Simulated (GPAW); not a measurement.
**Screening of a field by 1T-SnS2 monolayer**

How does 1T-SnS2 monolayer screen a perpendicular field?

Main program and level: GPAW 26.7.0; GPAW, PAW setups; layer in a repeated cell with vacuum, relaxation of atoms and in-plane cell, in the first sound run; inputs show where later runs differ.

Report form: the programs' logs are mostly left out.

## Step 1: The starting structure

The cell holds 3 atoms: 2 S and 1 Sn. Cell: a = 3.700 Å, b = 3.700 Å, c = 17.815 Å, α = 90.0°, β = 90.0°, γ = 120.0°. Vacuum lies along c.

Structure file:

```cif
data_structure
_symmetry_space_group_name_H-M 'P 1'
_symmetry_Int_Tables_number 1
_cell_length_a 3.7000
_cell_length_b 3.7000
_cell_length_c 17.8152
_cell_angle_alpha 90.000
_cell_angle_beta 90.000
_cell_angle_gamma 120.000
_cell_volume 211.22
loop_
_atom_site_label
_atom_site_type_symbol
_atom_site_fract_x
_atom_site_fract_y
_atom_site_fract_z
_atom_site_occupancy
S1 S 0.66667 0.33333 0.44905 1
Sn2 Sn 0.00000 0.00000 0.50000 1
S3 S 0.33333 0.66667 0.55094 1
```

## Step 2: Relaxation

The atoms are relaxed first, since the surface dipole, and with it the work function, follows the positions of the outer layers.

run.py

```python
import json
import numpy as np
from ase import Atoms
from ase.filters import FrechetCellFilter
from ase.optimize import BFGS
from gpaw import GPAW, PW

slab = Atoms(
    ['S', 'Sn', 'S'],
    positions=[
        [1.85000, 1.06810, 8.00000],
        [0.00000, 0.00000, 8.90758],
        [-0.00000, 2.13620, 9.81517]],
    cell=[[3.7, 0.0, 0.0], [-1.85, 3.20429, 0.0], [0.0, 0.0, 17.8152]],
    pbc=[True, True, True])

slab.calc = GPAW(mode=PW(600), xc='PBE', kpts={'size': (9, 9, 1), 'gamma': True},
                 occupations={'name': 'fermi-dirac', 'width': 0.05}, nbands='200%',
                 convergence={'density': 1e-05}, maxiter=200,
                 symmetry={'tolerance': 1e-3}, txt='slab.txt')
result = {}
# The in-plane cell is free; stress needs a cell that repeats along all three vectors
path = []
opt = BFGS(FrechetCellFilter(slab, mask=[1, 1, 0, 0, 0, 1]), maxstep=0.2)
opt.attach(lambda: path.append((slab.get_potential_energy(), slab.positions.tolist(), slab.get_forces().tolist())))
result['relaxed'] = bool(opt.run(fmax=0.02, steps=45))
result['path'] = path
result['cell'] = slab.cell.tolist()
print('in-plane lattice', slab.cell.cellpar().round(4)[[0, 1, 5]])
energy = slab.get_potential_energy()
fermi = slab.calc.get_fermi_level()
v = slab.calc.get_electrostatic_potential().mean((0, 1)) - fermi
n = slab.calc.get_pseudo_density().mean((0, 1))
L = slab.cell[2, 2]
z = np.arange(len(v)) * L / len(v)
low, high = slab.positions[:, 2].min(), slab.positions[:, 2].max()
below, above = np.interp([low - 5.8, high + 5.8], z, v)
slopes = [np.interp(x, z, np.gradient(v, z)) for x in (low - 5.8, high + 5.8)]
eps = np.array([[slab.calc.get_eigenvalues(k, s) for k in range(len(slab.calc.get_ibz_k_points()))]
                for s in range(slab.calc.get_number_of_spins())]) - fermi
top, bottom = eps[eps < 0].max(), eps[eps > 0].min()
dipole = slab.get_dipole_moment()[2]
print(f'energy {energy:.4f} eV, Fermi level {fermi:.4f} eV, dipole {dipole:.5f} e A')
print(f'potential 5.8 A off the faces, from the Fermi level: lower {below:.4f} eV, upper {above:.4f} eV')
print(f'slope of the potential there: lower {slopes[0]:.5f}, upper {slopes[1]:.5f} eV/A')
print(f'nearest levels on the mesh: {top:.4f} and {bottom:.4f} eV')
print('magnetic moment', round(slab.get_magnetic_moment(), 3))
result.update(energy=energy, fermi=fermi, dipole=dipole, below=below, above=above, slopes=slopes, edges=[top, bottom],
              z=z.tolist(), v=v.tolist(), n=n.tolist(), positions=slab.positions.tolist(),
              forces=slab.get_forces(apply_constraint=False).tolist(), moments=slab.get_magnetic_moments().tolist())
json.dump(result, open('result.json', 'w'))
```

On the command line:

```bash
> OMP_NUM_THREADS=1 OPENBLAS_NUM_THREADS=1 python run.py
```

Wall time 16 min (1 thread of Arm Neoverse N1, shared host); peak memory 0.35 GiB.

Numbers from this step:

```
dipole along the normal                    : -2.78e-4 e·Å
levels nearest the Fermi level on the mesh : -0.8409, 0.8118 eV from the Fermi level
```

Electrostatic potential energy of an electron (without an applied field's), less the Fermi level, planar mean against z:

```csv
z (Å),"electrostatic potential energy of an electron (without an applied field's), less the Fermi level, planar mean (eV)"
0.0,5.99
0.5,5.99
1.0,5.99
1.5,5.99
2.0,5.99
2.5,5.99
3.0,5.99
3.5,5.99
4.0,5.99
4.5,5.98
5.0,5.97
5.5,5.89
6.0,5.54
6.5,3.83
7.0,-3.31
7.5,-12.7
8.0,-5.09
8.5,-10.1
9.0,-15.6
9.5,-6.65
10.0,-7.16
10.5,-11.6
11.0,0.423
11.5,4.78
12.0,5.74
12.5,5.94
13.0,5.98
13.5,5.99
14.0,5.99
14.5,5.99
15.0,5.99
15.5,5.99
16.0,5.99
16.5,5.99
17.0,5.99
17.5,5.99
```

Pseudo valence density, planar mean against z:

z (Å), pseudo valence density, planar mean (e/Å³) and a bar:
```
      4.0       0.00 
      4.5       0.00 
      5.0       0.00 
      5.5       0.01 
      6.0       0.03 #
      6.5       0.11 ###
      7.0       0.29 #######
      7.5       0.32 ########
      8.0       0.39 ##########
      8.5       0.63 ################
      9.0       1.18 ##############################
      9.5       0.44 ###########
     10.0       0.39 ##########
     10.5       0.30 ########
     11.0       0.23 ######
     11.5       0.07 ##
     12.0       0.01 
     12.5       0.00 
     13.0       0.00 
     13.5       0.00 
     14.0       0.00
```

The relaxation lowered the energy of the cell by 3.59 eV (energies extrapolated to zero smearing; the optimiser's log prints free energies). The largest force left on a free atom is 0.0015 eV/Å.

## Step 3: Plane waves, PBE

The work function is the vacuum plateau of the electrostatic potential less the Fermi level; a dipole layer lets the two faces have plateaus of their own.

This step: GPAW, PAW setups; slab in vacuum (GPAW 26.7.0).

The cell differs from the one that the last finished run ended in (c 17.815 → 18.955 Å).

Edit run.py of step 2 so:

```diff
@@ -3,4 +3,2 @@
 from ase import Atoms
-from ase.filters import FrechetCellFilter
-from ase.optimize import BFGS
 from gpaw import GPAW, PW
@@ -10,21 +8,14 @@
     positions=[
-        [1.85000, 1.06810, 8.00000],
-        [0.00000, 0.00000, 8.90758],
-        [-0.00000, 2.13620, 9.81517]],
-    cell=[[3.7, 0.0, 0.0], [-1.85, 3.20429, 0.0], [0.0, 0.0, 17.8152]],
-    pbc=[True, True, True])
+        [1.84803, 1.06696, 8.00000],
+        [0.00000, 0.00000, 9.47746],
+        [0.00000, 2.13393, 10.95492]],
+    cell=[[3.69607, 0.0, 0.0], [-1.84803, 3.20088, 0.0], [0.0, 0.0, 18.9549]],
+    pbc=[True, True, False])
 
-slab.calc = GPAW(mode=PW(600), xc='PBE', kpts={'size': (9, 9, 1), 'gamma': True},
+slab.calc = GPAW(mode=PW(400), xc='PBE', kpts={'size': (9, 9, 1), 'gamma': True},
                  occupations={'name': 'fermi-dirac', 'width': 0.05}, nbands='200%',
                  convergence={'density': 1e-05}, maxiter=200,
+                 poissonsolver={'dipolelayer': 'xy'},
                  symmetry={'tolerance': 1e-3}, txt='slab.txt')
 result = {}
-# The in-plane cell is free; stress needs a cell that repeats along all three vectors
-path = []
-opt = BFGS(FrechetCellFilter(slab, mask=[1, 1, 0, 0, 0, 1]), maxstep=0.2)
-opt.attach(lambda: path.append((slab.get_potential_energy(), slab.positions.tolist(), slab.get_forces().tolist())))
-result['relaxed'] = bool(opt.run(fmax=0.02, steps=45))
-result['path'] = path
-result['cell'] = slab.cell.tolist()
-print('in-plane lattice', slab.cell.cellpar().round(4)[[0, 1, 5]])
 energy = slab.get_potential_energy()
```

It took 61 s on 1 thread; peak memory 0.19 GiB.

Numbers from this step:

| Quantity | Value |
| --- | --- |
| dipole along the normal | 3.54e-4 e·Å |
| levels nearest the Fermi level on the mesh | -0.8391, 0.8101 eV from the Fermi level |
| upper work function | 5.991 eV |
| lower work function | 5.994 eV |
| upper ionisation energy | 6.831 eV |

The electrostatic potential energy of an electron (without an applied field's), less the Fermi level, planar mean by z:

z (Å), electrostatic potential energy of an electron (without an applied field's), less the Fermi level, planar mean (eV) and a bar from the least value:
```
        0        6.0 ##############################
        1        6.0 ##############################
        2        6.0 ##############################
        3        6.0 ##############################
        4        6.0 ##############################
        5        6.0 ##############################
        6        5.9 ##############################
        7        4.2 ###########################
        8      -13.0 
        9       -8.7 #######
       10       -7.8 ########
       11      -12.5 #
       12        4.5 ############################
       13        5.9 ##############################
       14        6.0 ##############################
       15        6.0 ##############################
       16        6.0 ##############################
       17        6.0 ##############################
       18        6.0 ##############################
```

Pseudo valence density, planar mean against z:

```csv
z (Å),"pseudo valence density, planar mean (e/Å³)"
0.00,0
0.63,0
1.26,0
1.90,0
2.53,0
3.16,0
3.79,4.7e-6
4.42,3.1e-5
5.27,4.1e-4
5.90,0.00294
6.53,0.0215
7.16,0.139
7.79,0.313
8.42,0.392
9.06,0.605
9.69,0.994
10.32,0.386
10.95,0.303
11.58,0.223
12.22,0.0414
12.85,0.00569
13.48,7.9e-4
14.32,5.9e-5
14.95,8.4e-6
15.59,1.4e-6
16.22,0
16.85,0
17.48,0
18.11,0
18.74,0
```

The layer is gapped, so the Fermi level lies somewhere inside the gap, set by smearing and numerics, and these work functions are no property of the material; the band edges below the vacuum level are. The potential is flat to 9.0e-5 eV/Å where it is read, so the vacuum is wide enough.

## Step 4: In a field

A uniform field along the normal polarises the slab; the atoms stay fixed, so this is the electronic response alone.

Edit run.py of step 3 so:

```diff
@@ -4,2 +4,3 @@
 from gpaw import GPAW, PW
+from gpaw.external import ConstantElectricField
 
@@ -18,2 +19,3 @@
                  poissonsolver={'dipolelayer': 'xy'},
+                 external=ConstantElectricField(-0.2, [0, 0, 1]),
                  symmetry={'tolerance': 1e-3}, txt='slab.txt')
```

Elapsed: 4.1 min, on 1 thread; peak memory 0.27 GiB.

This step gave:

* dipole along the normal: -0.06224 e·Å
* levels nearest the Fermi level on the mesh: -0.8384, 0.8102 eV from the Fermi level
* potential below the slab, the applied field's own ramp left out: 5.519 eV from the Fermi level
* potential above the slab, the applied field's own ramp left out: 6.471 eV from the Fermi level

Table of electrostatic potential energy of an electron (without an applied field's), less the Fermi level, planar mean by z:

```csv
z (Å),"electrostatic potential energy of an electron (without an applied field's), less the Fermi level, planar mean (eV)"
0.0,6.00
0.5,5.52
1.0,5.52
1.5,5.52
2.0,5.52
2.5,5.52
3.0,5.52
3.5,5.52
4.0,5.52
4.5,5.52
5.0,5.52
5.5,5.50
6.0,5.45
6.5,5.17
7.0,3.82
7.5,-2.08
8.0,-13.2
8.5,-5.82
9.0,-8.76
9.5,-15.9
10.0,-7.71
10.5,-5.96
11.0,-12.2
11.5,-0.440
12.0,4.92
12.5,6.13
13.0,6.40
13.5,6.45
14.0,6.47
14.5,6.47
15.0,6.47
15.5,6.47
16.0,6.47
16.5,6.47
17.0,6.47
17.5,6.47
18.0,6.47
18.5,6.47
```

Force by atom:

```csv
atom,x (eV/Å),y (eV/Å),z (eV/Å),size
S1,0.0000,0.0000,0.0320,0.0320
Sn2,0.0000,0.0000,-0.0722,0.0722
S3,0.0000,0.0000,0.0400,0.0400
```

The dipole is now -0.0622 e Å, against 3.5e-4 in the run without a field.

## Step 5: In a field

Edit run.py of step 4 so:

```diff
@@ -19,3 +19,3 @@
                  poissonsolver={'dipolelayer': 'xy'},
-                 external=ConstantElectricField(-0.2, [0, 0, 1]),
+                 external=ConstantElectricField(-0.1, [0, 0, 1]),
                  symmetry={'tolerance': 1e-3}, txt='slab.txt')
```

Elapsed: 3.8 min, on 1 thread; peak memory 0.27 GiB.

Numbers from this step:

```
dipole along the normal                                         : -0.03112 e·Å
levels nearest the Fermi level on the mesh                      : -0.8386, 0.8104 eV from the Fermi level
potential below the slab, the applied field's own ramp left out : 5.756 eV from the Fermi level
potential above the slab, the applied field's own ramp left out : 6.232 eV from the Fermi level
```

The electrostatic potential energy of an electron (without an applied field's), less the Fermi level, planar mean by z:

```csv
z (Å),"electrostatic potential energy of an electron (without an applied field's), less the Fermi level, planar mean (eV)"
0.0,5.99
0.5,5.76
1.0,5.76
1.5,5.76
2.0,5.76
2.5,5.76
3.0,5.76
3.5,5.76
4.0,5.76
4.5,5.75
5.0,5.75
5.5,5.74
6.0,5.68
6.5,5.40
7.0,4.04
7.5,-1.90
8.0,-13.1
8.5,-5.73
9.0,-8.72
9.5,-15.9
10.0,-7.75
10.5,-6.06
11.0,-12.3
11.5,-0.624
12.0,4.71
12.5,5.91
13.0,6.16
13.5,6.22
14.0,6.23
14.5,6.23
15.0,6.23
15.5,6.23
16.0,6.23
16.5,6.23
17.0,6.23
17.5,6.23
18.0,6.23
18.5,6.23
```

The dipole is now -0.0311 e Å, against 3.5e-4 in the run without a field.

## Step 6: Field on

Edit run.py of step 5 so:

```diff
@@ -19,3 +19,3 @@
                  poissonsolver={'dipolelayer': 'xy'},
-                 external=ConstantElectricField(-0.1, [0, 0, 1]),
+                 external=ConstantElectricField(-0.05, [0, 0, 1]),
                  symmetry={'tolerance': 1e-3}, txt='slab.txt')
```

It took 2.3 min on 1 thread; peak memory 0.27 GiB.

Electrostatic potential energy of an electron (without an applied field's), less the Fermi level, planar mean against z:

```csv
z (Å),"electrostatic potential energy of an electron (without an applied field's), less the Fermi level, planar mean (eV)"
0.0,5.99
0.5,5.87
1.0,5.87
1.5,5.87
2.0,5.87
2.5,5.87
3.0,5.87
3.5,5.87
4.0,5.87
4.5,5.87
5.0,5.87
5.5,5.86
6.0,5.80
6.5,5.51
7.0,4.14
7.5,-1.81
8.0,-13.0
8.5,-5.68
9.0,-8.70
9.5,-15.9
10.0,-7.78
10.5,-6.11
11.0,-12.4
11.5,-0.716
12.0,4.60
12.5,5.79
13.0,6.04
13.5,6.10
14.0,6.11
14.5,6.11
15.0,6.11
15.5,6.11
16.0,6.11
16.5,6.11
17.0,6.11
17.5,6.11
18.0,6.11
18.5,6.11
```

## Step 7: Field on

Edit run.py of step 6 so:

```diff
@@ -19,3 +19,3 @@
                  poissonsolver={'dipolelayer': 'xy'},
-                 external=ConstantElectricField(-0.05, [0, 0, 1]),
+                 external=ConstantElectricField(0.05, [0, 0, 1]),
                  symmetry={'tolerance': 1e-3}, txt='slab.txt')
```

Wall time 2.4 min (1 thread); peak memory 0.27 GiB.

## Step 8: Field on

Edit run.py of step 7 so:

```diff
@@ -19,3 +19,3 @@
                  poissonsolver={'dipolelayer': 'xy'},
-                 external=ConstantElectricField(0.05, [0, 0, 1]),
+                 external=ConstantElectricField(0.1, [0, 0, 1]),
                  symmetry={'tolerance': 1e-3}, txt='slab.txt')
```

Wall time 2.3 min (1 thread); peak memory 0.27 GiB.

The dipole is now 0.0311 e Å, against 3.5e-4 in the run without a field.

## Step 9: In a field

Edit run.py of step 8 so:

```diff
@@ -19,3 +19,3 @@
                  poissonsolver={'dipolelayer': 'xy'},
-                 external=ConstantElectricField(0.1, [0, 0, 1]),
+                 external=ConstantElectricField(0.2, [0, 0, 1]),
                  symmetry={'tolerance': 1e-3}, txt='slab.txt')
```

It took 2.2 min on 1 thread; peak memory 0.27 GiB.

Table of electrostatic potential energy of an electron (without an applied field's), less the Fermi level, planar mean by z:

```csv
z (Å),"electrostatic potential energy of an electron (without an applied field's), less the Fermi level, planar mean (eV)"
0,6.00
1,6.47
2,6.47
3,6.47
4,6.47
5,6.47
6,6.39
7,4.67
8,-12.7
9,-8.60
10,-7.89
11,-12.8
12,4.06
13,5.46
14,5.52
15,5.52
16,5.52
17,5.52
18,5.52
```

The dipole is now 0.0622 e Å, against 3.5e-4 in the run without a field.

## Step 10: Field on

Edit run.py of step 9 so:

```diff
@@ -19,3 +19,3 @@
                  poissonsolver={'dipolelayer': 'xy'},
-                 external=ConstantElectricField(0.2, [0, 0, 1]),
+                 external=ConstantElectricField(0.3, [0, 0, 1]),
                  symmetry={'tolerance': 1e-3}, txt='slab.txt')
```

Wall time 2.2 min (1 thread); peak memory 0.27 GiB.

Electrostatic potential energy of an electron (without an applied field's), less the Fermi level, planar mean against z:

```csv
z (Å),"electrostatic potential energy of an electron (without an applied field's), less the Fermi level, planar mean (eV)"
0,6.00
1,6.71
2,6.71
3,6.71
4,6.71
5,6.71
6,6.62
7,4.88
8,-12.6
9,-8.55
10,-7.94
11,-12.9
12,3.85
13,5.23
14,5.28
15,5.28
16,5.28
17,5.28
18,5.28
```

The dipole is now 0.0934 e Å, against 3.5e-4 in the run without a field.

## Step 11: The series

The members are put on one axis.

This step: induced dipole against applied field (GPAW 26.7.0).

The dipole along the normal by field:

```csv
field (V/Å),dipole along the normal (e·Å)
-0.200,-0.0622
-0.100,-0.0311
-0.050,-0.0156
0.000,3.5e-4
0.050,0.0156
0.100,0.0311
0.200,0.0622
0.300,0.0934
```

## Step 12: A changed run

One more run, with changed settings.

This step: GPAW, PAW setups; slab in vacuum (GPAW 26.7.0).

Edit run.py of step 10 so:

```diff
@@ -4,3 +4,2 @@
 from gpaw import GPAW, PW
-from gpaw.external import ConstantElectricField
 
@@ -16,6 +15,5 @@
 slab.calc = GPAW(mode=PW(400), xc='PBE', kpts={'size': (9, 9, 1), 'gamma': True},
-                 occupations={'name': 'fermi-dirac', 'width': 0.05}, nbands='200%',
-                 convergence={'density': 1e-05}, maxiter=200,
+                 occupations={'name': 'fermi-dirac', 'width': 2.0}, nbands='200%',
+                 convergence={'density': 1e-05}, maxiter=50,
                  poissonsolver={'dipolelayer': 'xy'},
-                 external=ConstantElectricField(0.3, [0, 0, 1]),
                  symmetry={'tolerance': 1e-3}, txt='slab.txt')
```

The job ended after 2.1 min (1 thread; peak memory 0.19 GiB).

The run finished. A setting was moved off its sound value on purpose, so it serves as a test and not as the result.

The fault put into the input: a smearing of electronvolts (width = 2.0).

## Step 13: Outcome

| Property | Result |
| --- | --- |
| work function, both faces (Fermi level placed in the gap by the smearing) | 5.99 eV |
| ionisation energy from the upper face (highest filled level on the mesh) | 6.83 eV |
| electron affinity from the upper face (lowest empty Kohn-Sham level on the mesh) | 5.18 eV |
| dipole along the normal | 3.5e-4 e Å, near the numerical noise |
| induced dipole per field | 0.311 e Å per V/Å |
| out-of-plane polarisability per area, α/(ε0 A) | 4.76 Å |

The field induces 0.311 e Å per V/Å, a polarisable thickness α/(ε0 A) of 4.76 Å beside 2.95 Å between the outermost nuclei. A perfect conductor would give the distance between its two image planes; a dielectric of thickness t gives t(1 - 1/ε). The levels nearest the Fermi level on the mesh lie 1.65 eV apart, so the slab is gapped there: the smearing puts the Fermi level inside the gap, and from either face the ionisation energy is the work function plus 0.84 eV. Both are Kohn-Sham levels on the mesh, and semilocal gaps are too small, so the affinity tends to come out too large and the ionisation energy too small. The induced dipole is linear in the field over this range. The small printed dipole stands for a step of -5.4 meV from the lower to the upper face, and the probes find -3.0 meV; values this small are near the numerical noise of both. The layer's cell and atoms come from the relaxation; spin-orbit coupling and temperature are left out.

[Logs are printed without paths, hosts, clocks, repeated set-up lines and the standing remarks that a program may print on its own settings, such as how far it seeks lower states.]

[Hosts, paths, dates, database ids (printed as entryN), source tags and the programs' standing remarks are cut or masked in the printed files.]
